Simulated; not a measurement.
# NaVBr3 in the perovskite structure: Coulomb interactions for a low-energy model

Wanted: U, U′ and J for a model of NaVBr3 in the perovskite structure, with the screening inside the target bands removed.

Method: LDA, without spin polarisation; plane waves, no spin–orbit coupling.

## 1. Starting point

It takes space group Pm-3m (No. 221, cubic). The conventional cell has a = 5.301 Å, b = 5.301 Å, c = 5.301 Å, α = 90.00°, β = 90.00°, γ = 90.00°. Nearest to Na lie 12 Br at 3.75 Å. V has 6 Br at 2.65 Å nearest. Br has 2 V at 2.65 Å and 4 Na at 3.75 Å nearest. perovskite prototype, lattice guessed from radii. Farther neighbours and most contacts between anions are not listed.

This cell was built for the study (perovskite prototype, lattice guessed from radii), not taken from an experiment; the compound need not form in this structure.

The cell was relaxed beforehand under PBE with U = 2.08 eV on V d, ortho-atomic projectors, from parallel moments.

## 2. Ground state and band groups

Constrained RPA removes the screening that the model will treat itself, so the target bands must be set apart from the rest. This run gives the bands on the mesh of the screening.

input.yaml

```yaml
crystal:
  lattice:
    - [5.301018902, 0.0, 0.0]
    - [0.0, 5.301018902, 0.0]
    - [0.0, 0.0, 5.301018902]
  atoms:
    - { symbol: Na, position: [0.5, 0.5, 0.5] }
    - { symbol: V, position: [0.0, 0.0, 0.0] }
    - { symbol: Br, position: [0.5, 0.0, 0.0] }
    - { symbol: Br, position: [0.0, 0.5, 0.0] }
    - { symbol: Br, position: [0.0, 0.0, 0.5] }
kpoints:
  mp_grid: { grid: [3, 3, 3] }
hamiltonian:
  xc: lda
scf:
  occupations: { method: fermi_dirac, width: 0.1 }
  n_extra_bands: 16
output:
  eigenvalues: true
  hubbard:
    sites: [{ species: V, l: d }, { species: Br, l: p }]
    band_weights: true
  write_density: true
  write_potential: true
  elf: true
  volumetric_format: npy
magnetization:
  spin_polarized: false
```

Command:

```sh
$ dft run input.yaml --threads 4 --pin off --max-ram 8192MiB --backend cpu --events-out ev --progress --plain --runs-dir out
```

Numbers of over 12 decimals in the logs are rounded to 6 here.

Log:

```text
scf.n_extra_bands = 16 over 22 filled bands (N_el = 43.0): the run solves 38 bands
Engine: dft, aarch64-unknown-linux-gnu
Pseudopotentials: kind: paw
Pseudopotential: Na, paw, valence charge 9, recommended cutoff 420 eV (normal), Na.paw
Pseudopotential: V, paw, valence charge 13, recommended cutoff 420 eV (normal), V.paw
Pseudopotential: Br, paw, valence charge 7, recommended cutoff 420 eV (normal), Br.paw
Functional definition: SPW92
  exchange = slater_x
  correlation = pw_c
Crystal: 5 atoms, lattice volume = 148.963 Å³
Basis set: ecut = 420 eV, 2945 PW (Γ)
Bands: 38, of which v1, the nominal top of the filled ones, is band 22 counted from 1 (21 counted from 0)
Symmetry: 48 space group operations
Space group: Pm-3m (ITA 221), of the structure as read, at distance tolerance 5.3e-5 Å
k-points: 4 of 27
Non-local potential: Na, projectors of the file, l = 0: 3, l = 1: 2, l = 2: 1
Non-local potential: V, projectors of the file, l = 0: 3, l = 1: 2, l = 2: 3, l = 3: 1
Non-local potential: Br, projectors of the file, l = 0: 2, l = 1: 2, l = 2: 2
PAW form: soft (Blöchl's): semilocal exchange-correlation on the pseudo side does not see the compensation charge
PAW frozen core: Na, regenerated for the run's functional, and the local potential with it (the file was generated under x = pbe(κ = 0.804, μ = 0.219515), c = pbe(β = 0.066725))
PAW frozen core: V, regenerated for the run's functional, and the local potential with it (the file was generated under x = pbe(κ = 0.804, μ = 0.219515), c = pbe(β = 0.066725))
PAW frozen core: Br, regenerated for the run's functional, and the local potential with it (the file was generated under x = pbe(κ = 0.804, μ = 0.219515), c = pbe(β = 0.066725))
PAW one-centre angular grid: Na, 110 points (default); XC on 64 Gauss nodes
PAW one-centre angular grid: V, 590 points (default); XC on 64 Gauss nodes
PAW one-centre angular grid: Br, 110 points (default); XC on 64 Gauss nodes
Initial density: superposition of atomic densities (neutral atoms: chi_scale 0, normalization atom), corrected by the library's trained network
Initial wavefunctions: pseudopotential atomic-orbital guess
Functional: x = slater, c = lda
SCF iter   1: F=—  HF=-12411.519430 eV  |F-HF|=—  |Δ(HF+E_count)|=         —  Δρ=1.33e-2  dr2=1.07e-1  ethr=1.77e-3  ⟨swp⟩=6.2  Hψ=722  notcnv=0  defer=18
preconditioner: auto → LDOS  [metal: Δε(μ)=0.085 eV  Ē_g=11.591 eV  σ=0.100 eV  W_gap=0.20  n_scr=26 (ndim 8)  ℏωp=15.8 eV  f_vac=0.119  D(μ)=13.04/eV (n_scr^D=170)  β→1.0]
SCF iter   2: F=—  HF=-12411.502683 eV  |F-HF|=—  |Δ(HF+E_count)|=   1.67e-2  Δρ=4.91e-3  dr2=2.77e-2  ethr=2.49e-4  ⟨swp⟩=2.0  Hψ=279  notcnv=0  defer=19
SCF iter   3: F=—  HF=-12411.498378 eV  |F-HF|=—  |Δ(HF+E_count)|=   4.30e-3  Δρ=2.49e-3  dr2=1.52e-2  ethr=6.45e-5  ⟨swp⟩=2.0  Hψ=183  notcnv=0  defer=19
SCF iter   4: F=—  HF=-12411.497154 eV  |F-HF|=—  |Δ(HF+E_count)|=   1.22e-3  Δρ=1.94e-3  dr2=8.39e-3  ethr=3.53e-5  ⟨swp⟩=2.0  Hψ=156  notcnv=0  defer=19
SCF iter   5: F=—  HF=-12411.495344 eV  |F-HF|=—  |Δ(HF+E_count)|=   1.81e-3  Δρ=4.87e-4  dr2=5.30e-4  ethr=1.95e-5  ⟨swp⟩=2.0  Hψ=187  notcnv=0  defer=19
SCF iter   6: F=—  HF=-12411.495256 eV  |F-HF|=—  |Δ(HF+E_count)|=   8.78e-5  Δρ=4.23e-5  dr2=3.04e-6  ethr=1.23e-6  ⟨swp⟩=2.0  Hψ=153  notcnv=0  defer=19
SCF iter   7: F=—  HF=-12411.495271 eV  |F-HF|=—  |Δ(HF+E_count)|=   1.42e-5  Δρ=1.04e-5  dr2=1.07e-7  ethr=7.08e-9  ⟨swp⟩=2.0  Hψ=220  notcnv=0  defer=19
SCF iter   8: F=-12411.495271 eV  HF=-12411.495271 eV  |F-HF|=1.06e-8  |Δ(HF+E_count)|=   4.36e-8  Δρ=3.47e-6  dr2=1.40e-8  ethr=2.33e-10  ⟨swp⟩=11.5  Hψ=642  notcnv=0
SCF 1 converged in 8 iterations: F = -12411.495271 eV  dr2 = 1.40e-8
[...]
SCF converged after 8 iterations
Free energy (F): -12411.495271 eV
Harris-Foulkes:  -12411.495271 eV  (|F-HF|=1.06e-8)
Internal energy: -12411.105095 eV  (E = F + TS)
E sigma→0 (E₀):  -12411.300183 eV
Entropy (-TS):   -0.390175 eV (-78.035 meV/atom)
Fermi energy:    4.839403 eV
--- Per-component energies (eV) ---
  E_band       = -587.735504
  E_kinetic    = 853.032504
  E_local      = -3937.278042  (includes V_loc(G=0)·N_el)
  E_nonlocal   = 295.468744
  E_hartree    = 1501.685982
  E_xc         = -946.840802
  E_vxc        = -523.499447  (∫ρ·V_xc dr)
  E_paw        = -7790.716185  (= ΣΔE_a)
  E_vpaw       = -278.837247  (= ΣTr[D̂ρ^β])
  E_aug_tail   = 0.000241  (compensation charges beyond the density's cutoff)
  E_ewald      = -2387.564112
  E_core_change = 1.106574  (= ΣΔE_core)
  E_smearing   = -0.390175  (= −TS)
  E_closure    = -0.000000  (closes the sum)
  Σ components = -12411.495271   (vs F -12411.495271, Δ=0.00e0)
--- Band table (eV) ---
  k-point 0: bands = [... 18 lower, 1.7253, 1.7253, 4.2436, 4.2436, 4.2436, 4.7956, 4.7956, 5.1755, ... 12 higher]
  k-point 1: bands = [... 18 lower, 1.6199, 1.6199, 4.2609, 4.7974, 4.8326, 4.8326, 5.2342, 6.3545, ... 12 higher]
  k-point 2: bands = [... 18 lower, 1.0756, 1.9146, 4.8271, 4.8487, 4.9569, 5.0109, 6.3356, 7.0542, ... 12 higher]
  k-point 3: bands = [... 18 lower, 1.8554, 1.9857, 4.9597, 5.0499, 5.0499, 6.2872, 6.2872, 6.5871, ... 12 higher]
--- Occupation matrices: 4 shells (Löwdin-built; ε = 2.00e-2, provisional) ---
  V1 d_3D: site group Oh (m-3m)
  V1 d_3D -      Tr n = 1.9301  λ = 0.300 0.300 0.443 0.443 0.443  [2× z2 0.50 (Eg 1.00) Eg(1.00) | 3× xz 0.33 (T2g 1.00) T2g(1.00)]
  Br2 p_4P: site group D4h (4/mmm)
  Br2 p_4P -      Tr n = 2.7479  λ = 0.846 0.951 0.951  [x 1.00 A2u(1.00) | 2× z 0.50 Eu(1.00)]
  Br3 p_4P: site group D4h (4/mmm)
  Br3 p_4P -      Tr n = 2.7479  λ = 0.846 0.951 0.951  [y 1.00 A2u(1.00) | 2× z 0.50 Eu(1.00)]
  Br4 p_4P: site group D4h (4/mmm)
  Br4 p_4P -      Tr n = 2.7479  λ = 0.846 0.951 0.951  [z 1.00 A2u(1.00) | 2× x 0.50 Eu(1.00)]
  Tr n, λ and their labels are of the run-group-symmetrised matrices; stabiliser: 96 of 96 elements of G0×{1,Θ} (closed), max defect 2.5e-15 at τ = 4.2e-3
```

The job ended after 0.56 s (4 threads of Arm Neoverse V2, shared host; peak memory 0.37 GiB; 1.6 s of CPU time).

In the SCF lines HF is the Harris–Foulkes energy and dr2 the Hartree energy of the density residual, in eV; the loop may stop once dr2 is under the threshold and the program's other checks hold. Hψ counts applications of the Hamiltonian.

Groups of bands that stay apart from their neighbours at every point of the mesh, lie near the Fermi energy and have the count of the wanted orbitals are tried as targets.

Valence density in the ac plane at fractional y = 0.000, with atoms of V and Br within 0.2 Å of it. It is the smooth field of the valence electrons, not physical close to the nuclei.

Ten steps, logarithmic in the rise over the least value, from '0' (0 e/Å³) to '9' (15 e/Å³), each cell a mean:
```
974224433432268
652123444421136
321112333211112
221101111100112
332100000000123
443200000001244
344210000001343
244210000001343
443210000001344
432100000001234
221100111000122
221111222211112
532112344321124
863223444432257
985224423432369
```
Columns run along a (5.3 Å), rows up along c (5.3 Å). Atoms in or near the plane, at fractional coordinates: V at (0.00, 0.00), Br at (0.50, 0.00), Br at (0.00, 0.50).

ELF in the ac plane at fractional y = 0.000, with atoms of V and Br within 0.2 Å of it. It is the smooth field of the valence electrons, not physical close to the nuclei.

Ten even steps from '0' (0.01) to '9' (0.86), each cell a mean:
```
873179512894158
541159988983135
111137999852111
443113687521234
987410243102589
699730000015898
059961000037982
049961000048981
379840000026995
998610011003799
765201466311357
111126899741111
321158999973113
862169745984147
883179300694158
```
Columns run along a (5.3 Å), rows up along c (5.3 Å). Atoms in or near the plane, at fractional coordinates: V at (0.00, 0.00), Br at (0.50, 0.00), Br at (0.00, 0.50).

## 3. Target: d shell, bands v2 to c3 (loose bound)

The whole shell is the model, so no transition inside it screens. The screening is solved for all empty bands at once, to a loose bound.

input.yaml, the sections that differ from step 2:

```yaml
output:
  eigenvalues: true
  crpa:
    kmesh: [3, 3, 3]
    target_bands: [v2, c3]
    projections: [{ species: V, l: d }]
    accuracy: low
# crystal, kpoints, hamiltonian, scf, magnetization: as in step 2
```

Log:

```text
[...]
Crystal: 5 atoms, lattice volume = 148.963 Å³
Basis set: ecut = 420 eV, 2945 PW (Γ)
Bands: 38, of which v1, the nominal top of the filled ones, is band 22 counted from 1 (21 counted from 0)
Symmetry: 48 space group operations
[...]
k-points: 4 of 27
[...]
SCF iter   1: F=—  HF=-12411.519436 eV  |F-HF|=—  |Δ(HF+E_count)|=         —  Δρ=1.33e-2  dr2=1.07e-1  ethr=1.77e-3  ⟨swp⟩=6.2  Hψ=722  notcnv=0  defer=18
[...]
SCF iter   8: F=-12411.495271 eV  HF=-12411.495271 eV  |F-HF|=1.07e-8  |Δ(HF+E_count)|=   4.35e-8  Δρ=3.47e-6  dr2=1.40e-8  ethr=2.33e-10  ⟨swp⟩=11.5  Hψ=643  notcnv=0
SCF 1 converged in 8 iterations: F = -12411.495271 eV  dr2 = 1.40e-8
[...]
NSCF: frozen V_eff on 4 k-points
[...]
cRPA screening: q 1/27
cRPA screening: q 2/27
cRPA screening: q 8/27 (q-point 5)
cRPA screening: q 20/27 (q-point 14)
SCF converged after 8 iterations
Free energy (F): -12411.495271 eV
[...]
Internal energy: -12411.105095 eV  (E = F + TS)
E sigma→0 (E₀):  -12411.300183 eV
Entropy (-TS):   -0.390175 eV (-78.035 meV/atom)
Fermi energy:    4.839403 eV
[...]
--- Band table (eV) ---
  k-point 0: bands = [... 18 lower, 1.7253, 1.7253, 4.2436, 4.2436, 4.2436, 4.7956, 4.7956, 5.1755, ... 12 higher]
  k-point 1: bands = [... 18 lower, 1.6199, 1.6199, 4.2609, 4.7974, 4.8326, 4.8326, 5.2342, 6.3545, ... 12 higher]
  k-point 2: bands = [... 18 lower, 1.0756, 1.9146, 4.8271, 4.8487, 4.9569, 5.0109, 6.3356, 7.0542, ... 12 higher]
  k-point 3: bands = [... 18 lower, 1.8554, 1.9857, 4.9597, 5.0499, 5.0499, 6.2872, 6.2872, 6.5871, ... 12 higher]
--- cRPA (band scheme, projected local orbitals): target bands 21..25 (1-based), 5 Wannier function(s), 3×3×3 mesh, 50 bands' worth read of 55 solved, ecut_chi 136.0 eV, v(q+G=0) probe_charge, pair densities all_electron ---
  bands read: the sum over 50 bands ends inside a degenerate multiplet in 1 slot, whose members it reads at an even weight; the widest, k=0: bands 49 to 51 (counted from 1) at 2/3 each
  χ-basis size per q: N_G = 515..546
  window electrons = 3.0000, filled by tetrahedron_uncorrected; constrained ε̄⁻¹(q = 0, 0) head = 0.254450; min gauge Gram eig = 0.7230
  Kanamori averages over each shell's own Wannier functions (sites counted from 0, functions from 1):
    Site 1, 3D, 5 of 5 d orbitals (Wannier functions 1, 2, 3, 4, 5; wannier90's mr 1, 2, 3, 4, 5):
      screened: U = 3.8077 eV, U' = 3.0010 eV, J = 0.3959 eV
      screened d-shell averages: U_bar = F0 = 3.1624 eV, J_bar = 0.5573 eV
      screened, to within: U = 1.3e-1 eV, U' = 1.3e-1 eV, J = 6.1e-3 eV
      screened d-shell averages, to within: U_bar = 1.2e-1 eV, J_bar = 8.7e-3 eV
      bare: V = 15.5094 eV, V' = 14.4582 eV, J = 0.5085 eV
      bare d-shell averages: V_bar = F0 = 14.6684 eV, J_bar = 0.7187 eV
  Hermiticity witness max|P − P†| over intra, direct and exchange elements: 1.42e-14 eV (screened), 1.78e-15 eV (bare)
  Reality witness max|Im| over intra, direct and exchange elements: 1.22e-19 eV (screened), 4.84e-19 eV (bare)
```

Elapsed: 10 s, on 4 threads; peak memory 0.68 GiB.

On average 86 % of these bands' weight lies on the d shell and 9 % on ligand p.

crpa.toml:

```text
format = "dft-crpa/5"
scheme = "band"
gauge = "projected_orbitals"
pair_densities = "all_electron"
channels = "unpolarised"
target_bands = [21, 25] # 1-based inclusive; [v2, c3]
n_wann = 5
kmesh = [3, 3, 3]
coulomb_singularity = "probe_charge" # how the value at q + G = 0 is made
n_bands = 50 # of the sum over states
n_bands_solved = 55 # n_bands and the guard bands above it
multiplets_cut = [{ ik = 0, bands_in_whole_multiplets = 48, multiplet_ends_at = 51 }] # where n_bands ends inside a multiplet, whose members the sum reads at an even weight
ecut_chi_ev = 136.0 # of the sum over states
n_g_chi_min = 515 # of the sum over states
n_g_chi_max = 546 # of the sum over states
occupation_method = "tetrahedron_uncorrected" # the fill of the pass's bands
window_electrons = 3.0000000000000018
eps_inv_head = 0.25444951252191744 # over all bands where the run has bounds, under no bound itself
head_ev = 0.6536988000112138 # what the value at q + G = 0 adds to the screened u_ev, u_prime_ev and u_bar_ev
gauge_min_gram_eig = 0.7229565824208332
accuracy = "low"
bounded_pairs = "on_site"
relative_bound_asked = 0.05 # of a bounded pair's interaction with itself less a negative term about q + G = 0
relative_bound = 0.046658405658303134 # the widest that a transfer ended at; inf where a lower bound tells none
atom_cut_share = 0.014582215921124788 # the most of relative_bound that the cut of the atoms' weakest response takes off q + G = 0
n_iterations_per_q = [1, 1, 1, 1, 1, 1, 1, 1, 1, 1, 1, 1, 1, 1, 1, 1, 1, 1, 1, 1, 1, 1, 1, 1, 1, 1, 1] # Sternheimer iterations of each transfer, or of the one that it is turned from
solved_q = [0, 1, 4, 13] # counted from 0 in that order: the transfers that were solved themselves
n_responses = 35 # of points of the mesh and spins, over the transfers in solved_q
omitted_band_gap_ev = 12.799384361079742 # the levels above the bands read over the highest of their spin channel that holds electrons, at the least
largest_band_residual_ev = 3.3425500057744373e-6
dielectric_floor = 0.9574457743885026 # under the dielectric matrices' eigenvalues off q + G = 0

[[shells]]
site = 1 # counted from 0, as a deck's `site` is
l = "d"
label = "3D" # of the pseudo-atomic shell
wannier_functions = [1, 2, 3, 4, 5] # counted from 1, as the tensor files' indices are
mr = [1, 2, 3, 4, 5] # each function's real harmonic by wannier90's number, 1 to 2l+1, in the order of wannier_functions

[shells.screened]
u_ev = 3.8076921848691825
u_prime_ev = 3.0010396160383372
j_ev = 0.39592340107244495
u_bar_ev = 3.1623701298045064
j_bar_ev = 0.557253914838614

[shells.screened_half_width]
u_ev = 0.12939780358796157
u_prime_ev = 0.12930457580863533
j_ev = 0.006095280823265133
u_bar_ev = 0.11903938574083868
j_bar_ev = 0.008684885285045858

[shells.bare]
v_ev = 15.509393856325318
v_prime_ev = 14.458185603822141
j_ev = 0.5084898422605173
v_bar_ev = 14.668427254322776
j_bar_ev = 0.7187314927611526
```

```csv
shell,U (eV),U′ (eV),J (eV),bare U (eV),bare J (eV)
V2 d,3.81,3.00,0.40,15.51,0.51
```

## 4. Target: d shell, bands v2 to c3 (sum over bands, screening cutoff 136 eV, 20 empty bands)

The whole shell is the model, so no transition inside it screens. The screening is summed over a limited number of empty bands, which is cheaper and leaves a tail out.

input.yaml, as its differences from that of step 3:

```diff
@@ -24,3 +24,5 @@
     projections: [{ species: V, l: d }]
-    accuracy: low
+    accuracy: sum_over_states
+    n_empty_bands: 20
+    ecut_chi: 136
 magnetization:
```

Log:

```text
[...]
Crystal: 5 atoms, lattice volume = 148.963 Å³
Basis set: ecut = 420 eV, 2945 PW (Γ)
Bands: 38, of which v1, the nominal top of the filled ones, is band 22 counted from 1 (21 counted from 0)
Symmetry: 48 space group operations
[...]
k-points: 4 of 27
[...]
χ-basis size per q: N_G = 515..546
[...]
U and J over all bands: no bound (output.crpa.accuracy: sum_over_states); those below are of the sums over the bands read on the sphere of ecut_chi, with what the atoms add
[...]
screened: U = 4.2160 eV, U' = 3.3082 eV, J = 0.4415 eV
      screened d-shell averages: U_bar = F0 = 3.4898 eV, J_bar = 0.6231 eV
      bare: V = 15.5094 eV, V' = 14.4582 eV, J = 0.5085 eV
      bare d-shell averages: V_bar = F0 = 14.6684 eV, J_bar = 0.7187 eV
[...]
[key lines of the parts left out:]
SCF converged after 8 iterations
Free energy (F): -12411.495271 eV
Fermi energy:    4.839403 eV
```

Elapsed: 3.4 s, on 4 threads; peak memory 0.55 GiB.

On average 86 % of these bands' weight lies on the d shell and 9 % on ligand p.

crpa.toml:

```text
format = "dft-crpa/5"
scheme = "band"
gauge = "projected_orbitals"
pair_densities = "all_electron"
channels = "unpolarised"
target_bands = [21, 25] # 1-based inclusive; [v2, c3]
n_wann = 5
kmesh = [3, 3, 3]
coulomb_singularity = "probe_charge" # how the value at q + G = 0 is made
n_bands = 42 # of the sum over states
n_bands_solved = 47 # n_bands and the guard bands above it
multiplets_cut = [{ ik = 1, bands_in_whole_multiplets = 41, multiplet_ends_at = 43 }, { ik = 2, bands_in_whole_multiplets = 41, multiplet_ends_at = 43 }, { ik = 3, bands_in_whole_multiplets = 41, multiplet_ends_at = 43 }, { ik = 6, bands_in_whole_multiplets = 41, multiplet_ends_at = 43 }, { ik = 9, bands_in_whole_multiplets = 41, multiplet_ends_at = 43 }, { ik = 18, bands_in_whole_multiplets = 41, multiplet_ends_at = 43 }] # where n_bands ends inside a multiplet, whose members the sum reads at an even weight
ecut_chi_ev = 136.0 # of the sum over states
n_g_chi_min = 515 # of the sum over states
n_g_chi_max = 546 # of the sum over states
occupation_method = "tetrahedron_uncorrected" # the fill of the pass's bands
window_electrons = 3.000000000000013
eps_inv_head = 0.26117456197981814 # over all bands where the run has bounds, under no bound itself
head_ev = 0.670975927866851 # what the value at q + G = 0 adds to the screened u_ev, u_prime_ev and u_bar_ev
gauge_min_gram_eig = 0.7229565824310441
accuracy = "sum_over_states" # no bound

[[shells]]
site = 1 # counted from 0, as a deck's `site` is
l = "d"
label = "3D" # of the pseudo-atomic shell
wannier_functions = [1, 2, 3, 4, 5] # counted from 1, as the tensor files' indices are
mr = [1, 2, 3, 4, 5] # each function's real harmonic by wannier90's number, 1 to 2l+1, in the order of wannier_functions

[shells.screened]
u_ev = 4.216035971448256
u_prime_ev = 3.308222837140094
j_ev = 0.44152974218500746
u_bar_ev = 3.4897854640017263
j_bar_ev = 0.6230923690466399

[shells.bare]
v_ev = 15.50939385632194
v_prime_ev = 14.458185603905022
j_ev = 0.5084898422722889
v_bar_ev = 14.668427254388405
j_bar_ev = 0.7187314927556725
```

```csv
shell,U (eV),U′ (eV),J (eV),bare U (eV),bare J (eV)
V2 d,4.22,3.31,0.44,15.51,0.51
```

## 5. Target: d shell, bands v2 to c3 (loose bound, smooth pair densities)

The whole shell is the model, so no transition inside it screens. The screening is solved for all empty bands at once, to a loose bound. Pair densities without the part inside the atoms miss short-range charge.

input.yaml, as its differences from that of step 4:

```diff
@@ -24,5 +24,4 @@
     projections: [{ species: V, l: d }]
-    accuracy: sum_over_states
-    n_empty_bands: 20
-    ecut_chi: 136
+    accuracy: low
+    pair_densities: pseudo
 magnetization:
```

Log:

```text
[...]
Crystal: 5 atoms, lattice volume = 148.963 Å³
Basis set: ecut = 420 eV, 2945 PW (Γ)
Bands: 38, of which v1, the nominal top of the filled ones, is band 22 counted from 1 (21 counted from 0)
Symmetry: 48 space group operations
[...]
k-points: 4 of 27
[...]
screened, to within: U = 1.1e-1 eV, U' = 1.1e-1 eV, J = 2.2e-3 eV
      screened d-shell averages, to within: U_bar = 1.1e-1 eV, J_bar = 3.1e-3 eV
      screened, sum over states alone: U = 4.1929 eV, U' = 3.2188 eV, J = 0.4750 eV
      screened d-shell averages, sum over states alone: U_bar = F0 = 3.4136 eV, J_bar = 0.6699 eV
      bare: V = 15.5094 eV, V' = 14.4582 eV, J = 0.5085 eV
      bare d-shell averages: V_bar = F0 = 14.6684 eV, J_bar = 0.7187 eV
[...]
[key lines of the parts left out:]
SCF converged after 8 iterations
Free energy (F): -12411.495271 eV
Fermi energy:    4.839403 eV
```

Elapsed: 11 s, on 4 threads; peak memory 0.66 GiB.

On average 86 % of these bands' weight lies on the d shell and 9 % on ligand p.

```csv
shell,U (eV),U′ (eV),J (eV),bare U (eV),bare J (eV)
V2 d,3.83,3.00,0.41,15.51,0.51
```

(Continued in part 2 of 2.)

[Logs and program files are shortened in this print: banners, set-up blocks, solver, clock and traceback lines can be left out without a mark of their own.]

[Logs are printed without paths, hosts, clocks, repeated set-up lines and the standing remarks that a program may print on its own settings, such as how far it seeks lower states.]

[Hosts, paths, dates, database ids (printed as entryN), source tags and the programs' standing remarks are cut or masked in the printed files.]

[Where a cell is said to come from a database of computed structures, the database is the Materials Project.]
